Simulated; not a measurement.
# Simulated STM of F-SnSn-F chair, 2 layers, AB, part 4 of 4

Aim: Tersoff-Hamann images and vacuum spectra of F-SnSn-F chair, 2 layers, AB.

Plane-wave DFT, PBE-D3(BJ), built-in PAW (the session's first sound run).

So far, work function, upper face (eV): step 3 (band densities for the images, PBE D3(BJ)) 6.88; step 4 (another functional: hamiltonian.xc = "lda") 7.16; step 5 (another functional: hamiltonian.xc = "rpbe") 6.78.

## 8. The same run with other settings: efield.ramp_width = 0.15

Level of this step: plane-wave DFT, PBE-D3(BJ), built-in PAW; Tersoff-Hamann images.

Another changed input: it repeats the earlier run that gave the images with efield.ramp_width from 0.06 to 0.15; its output block differs too.

input.yaml reads:

```yaml
crystal:
  lattice:
    - [4.9827405841, 0.0, 0.0]
    - [-2.4913702921, 4.3151799263, 0.0]
    - [0.0, 0.0, 25.2824361002]
  atoms:
    - { symbol: F, position: [0.6666666667, 0.3333333333, 0.3362017792] }
    - { symbol: Sn, position: [0.6666666667, 0.3333333333, 0.4139059306] }
    - { symbol: Sn, position: [0.3333333333, 0.6666666667, 0.4336818183] }
    - { symbol: F, position: [0.3333333333, 0.6666666667, 0.5144633056] }
    - { symbol: F, position: [0.0, 0.0, 0.4855366944] }
    - { symbol: Sn, position: [0.0, 0.0, 0.5663181817] }
    - { symbol: Sn, position: [0.6666666667, 0.3333333333, 0.5860940694] }
    - { symbol: F, position: [0.6666666667, 0.3333333333, 0.6637982208] }
kpoints:
  mp_grid: { grid: [18, 18, 1] }
hamiltonian:
  xc: pbe
  dispersion: d3bj
scf:
  occupations: { method: fermi_dirac, width: 0.05 }
  convergence: { dr2_threshold: 1.0e-09 }
  n_extra_bands: 15
efield:
  axis: 3
  dipole_correction: true
  ramp_position: 0.97
  ramp_width: 0.15
output:
  band_densities: [{ e_range: [-2.0, 0] }, { e_range: [0, 2.0] }]
  write_potential: true
  write_density: true
  volumetric_format: npy
basis:
  ecutwfc: "600 eV"
```

Command:

```bash
$ dft run input.yaml --threads 4 --pin off --max-ram 12288MiB --backend cpu --events-out ev --progress --plain --runs-dir out
```

Numbers of over 12 decimals in the logs are rounded to 6 here.

The program printed:

```text
[...]
Crystal: 8 atoms, lattice volume = 543.608 Å³
Basis set: ecut = 600 eV, 18041 PW (Γ)
Bands: 57, of which v1, the nominal top of the filled ones, is band 42 counted from 1 (41 counted from 0)
Symmetry: 6 space group operations
k-points: 37 of 324 (time reversal used)
[...]
SCF iter   1: F=—  HF=-27331.619789 eV  |F-HF|=—  |Δ(HF+E_count)|=         —  Δρ=2.71e-3  dr2=9.60e-2  ethr=1.77e-3  p=-0.000 e·Å  D=-1.56e-4 V/Å  ΔV_dip=0.00 eV  dr2_dipole=2.21e-7  V_vac-E_F(+/−)=7.14/7.13 eV  ⟨swp⟩=9.3  Hψ=11087  notcnv=0  defer=97
[...]
SCF iter  10: F=-27331.604858 eV  HF=-27331.604858 eV  |F-HF|=4.00e-10  |Δ(HF+E_count)|=   7.57e-9  Δρ=9.82e-8  dr2=2.45e-11  ethr=1.19e-12  p=-0.000 e·Å  D=-8.84e-8 V/Å  ΔV_dip=0.00 eV  dr2_dipole=8.75e-14  V_vac-E_F(+/−)=6.88/6.88 eV  ⟨swp⟩=16.8  Hψ=9375  notcnv=0
SCF 1 converged in 10 iterations: F = -27331.604858 eV  dr2 = 2.45e-11
[...]
SCF converged after 10 iterations
Free energy (F): -27331.604858 eV
[...]
Internal energy: -27331.600214 eV  (E = F + TS)
E sigma→0 (E₀):  -27331.602536 eV
Entropy (-TS):   -0.004644 eV (-0.580 meV/atom)
Fermi energy:    -2.570425 eV
Dipole field:    D = 0.000000 V/Å  (p = 0.000000 e·Å, saw-weighted, corrected)
Work function:   Φ+ = 6.8819 eV   Φ− = 6.8819 eV
[...]
--- Band table (eV; the first three rows and the last of 37) ---
  k-point 0: bands = [... 38 lower, -3.7285, -3.3081, -2.7645, -2.7645, -2.5931, -2.5931, -1.3421, -0.1572, ... 11 higher]
  k-point 1: bands = [... 38 lower, -3.9515, -3.6189, -2.7994, -2.6146, -2.5362, -2.2724, -1.2991, -0.1458, ... 11 higher]
  k-point 2: bands = [... 38 lower, -4.3463, -4.1018, -2.8930, -2.6745, -2.1291, -1.7885, -1.1625, -0.1074, ... 11 higher]
  k-point 36: bands = [... 38 lower, -5.7189, -5.7189, -3.9671, -3.9671, 0.3375, 0.9195, 0.9195, 1.5749, ... 11 higher]
--- Band densities, each state counted as filled ---
  window                                       electrons  max residual (eV)  cut levels
  e_range: [-2, 0]                              4.358025             4.8e-6           0
  e_range: [0, 2]                               2.858025             1.7e-4           0
```

Elapsed: 73 s, on 4 threads of Arm Neoverse V1, shared host; peak memory 2.7 GiB; 4.8 min of CPU time.

This step gave:

* energy at zero smearing: -27331.6025 eV
* work function, upper face: 6.882 eV
* dipole along the normal: 4.60e-7 e·Å
* decay constant at -2 V: 1.609 Å⁻¹
* decay constant at +2 V: 1.228 Å⁻¹

Tip height over the top atom over a1 and a2. Constant current at the density 3.571e-08 e/Å^3, sample bias -2 V.

Ten even steps from '0' (2.76 Å) to '9' (3.69 Å):
```
12345677888877654321
23455677777776554322
44555666666665554444
55555566666555555555
66665555555566667777
77766555556677778887
87766555566778888888
88766555667888999998
88766556678899999999
88766566788999999999
88765567889999999999
87765677899999999999
87655678899999999998
76555678999999999998
65555678999999999987
54445788999999999887
43345788999999998875
22245788999999988754
11245778899998877542
01245678888888765421
```
Columns: a1 from 0 to 0.95; rows upwards: a2 from 0 to 0.95.

Tip height over the top atom over a1 and a2. Constant current at the density 1.135e-06 e/Å^3, sample bias +2 V.

Ten even steps from '_' (3.33 Å) to '@' (3.69 Å):
```
::::::::::--------====--------::::::::::
::::::::::::::::::::::::::::::::::::::::
::::::::::................::::::::::::::
--::::::......______......::::::--------
----::....____________....::----========
==--::....__________....::--====++++++==
==--::..____________..::--==++++****++++
++--::..__________..::--++++****##****++
++==::..________..::==++**############**
++==::....__....::==++**##%%%%%%%%%%##**
++--::........::--++**##%%@@@@@@@@%%##**
++--::......::--++**##%%@@@@@@@@@@%%##**
==--::::::::--==++##%%@@@@@@@@@@@@%%##++
==--::::::--==++**##%%@@@@@@@@@@%%##**++
--::::::::--==++**##%%@@@@@@@@%%##**++==
--::::::--==++**####%%@@@@@@%%####**++==
::::::::--==++****##%%%%%%%%##****++==--
::::::::--==++++**##########**++++==--::
::::::::--====++++********++++====--::::
::::::::----====++++++++++====----::::::
```
Columns: a1 from 0 to 0.95; rows upwards: a2 from 0 to 0.95.

| quantity | this run | earlier run | difference |
| --- | --- | --- | --- |
| work function, upper face (eV) | 6.882 | 6.882 | -4.3e-6 |
| decay constant at -2 V (Å⁻¹) | 1.609 | 1.609 | -2.4e-6 |
| corrugation at -2 V, setpoint from 3.5 Å (Å) | 0.9341 | 0.9341 | -1.9e-7 |
| decay constant at +2 V (Å⁻¹) | 1.228 | 1.228 | -2.3e-4 |
| corrugation at +2 V, setpoint from 3.5 Å (Å) | 0.3702 | 0.3699 | 2.7e-4 |

Nothing in the table moves by 0.01 in its unit.

## 9. Summary of results

```json
{
 "work function": "6.88 eV",
 "filled states, sample bias -0.8 V, setpoint the mean density at 3.5 Å": "corrugation 1.0 Å, highest 1.1 Å off the nearest upper atom (F)",
 "filled states, sample bias -2 V, setpoint the mean density at 3.5 Å": "corrugation 0.93 Å, highest over F",
 "filled states, sample bias -3 V, setpoint the mean density at 3.5 Å": "corrugation 0.57 Å, highest over F",
 "empty states, sample bias +0.8 V, setpoint the mean density at 3.5 Å": "corrugation 0.18 Å, highest over F",
 "empty states, sample bias +2 V, setpoint the mean density at 3.5 Å": "corrugation 0.37 Å, highest over F",
 "empty states, sample bias +3 V, setpoint the mean density at 3.5 Å": "corrugation 0.40 Å, highest over F"
}
```

**Reading.** The bright spots lie over a site between the upper atoms or, by bias and height, over F in the filled states and over F in the empty states, with corrugations from 0.18 to 1.0 Å. Atoms moved by up to 2.1 Å in the relaxation, so the end structure is to be read from its coordinates and not from the name. Between 3 and 5 Å the density falls as exp(−2κz) with κ from 1.15 to 1.69 Å⁻¹, so the current drops by a factor of 10 to 30 per ångström. The Tersoff-Hamann model takes an s-wave tip and leaves out forces between tip and sample. Spin-orbit coupling is left out, which matters for the bands of elements this heavy.

[Logs are printed without paths, hosts, clocks, repeated set-up lines and the standing remarks that a program may print on its own settings, such as how far it seeks lower states.]

[Hosts, paths, dates, database ids (printed as entryN), source tags and the programs' standing remarks are cut or masked in the printed files.]
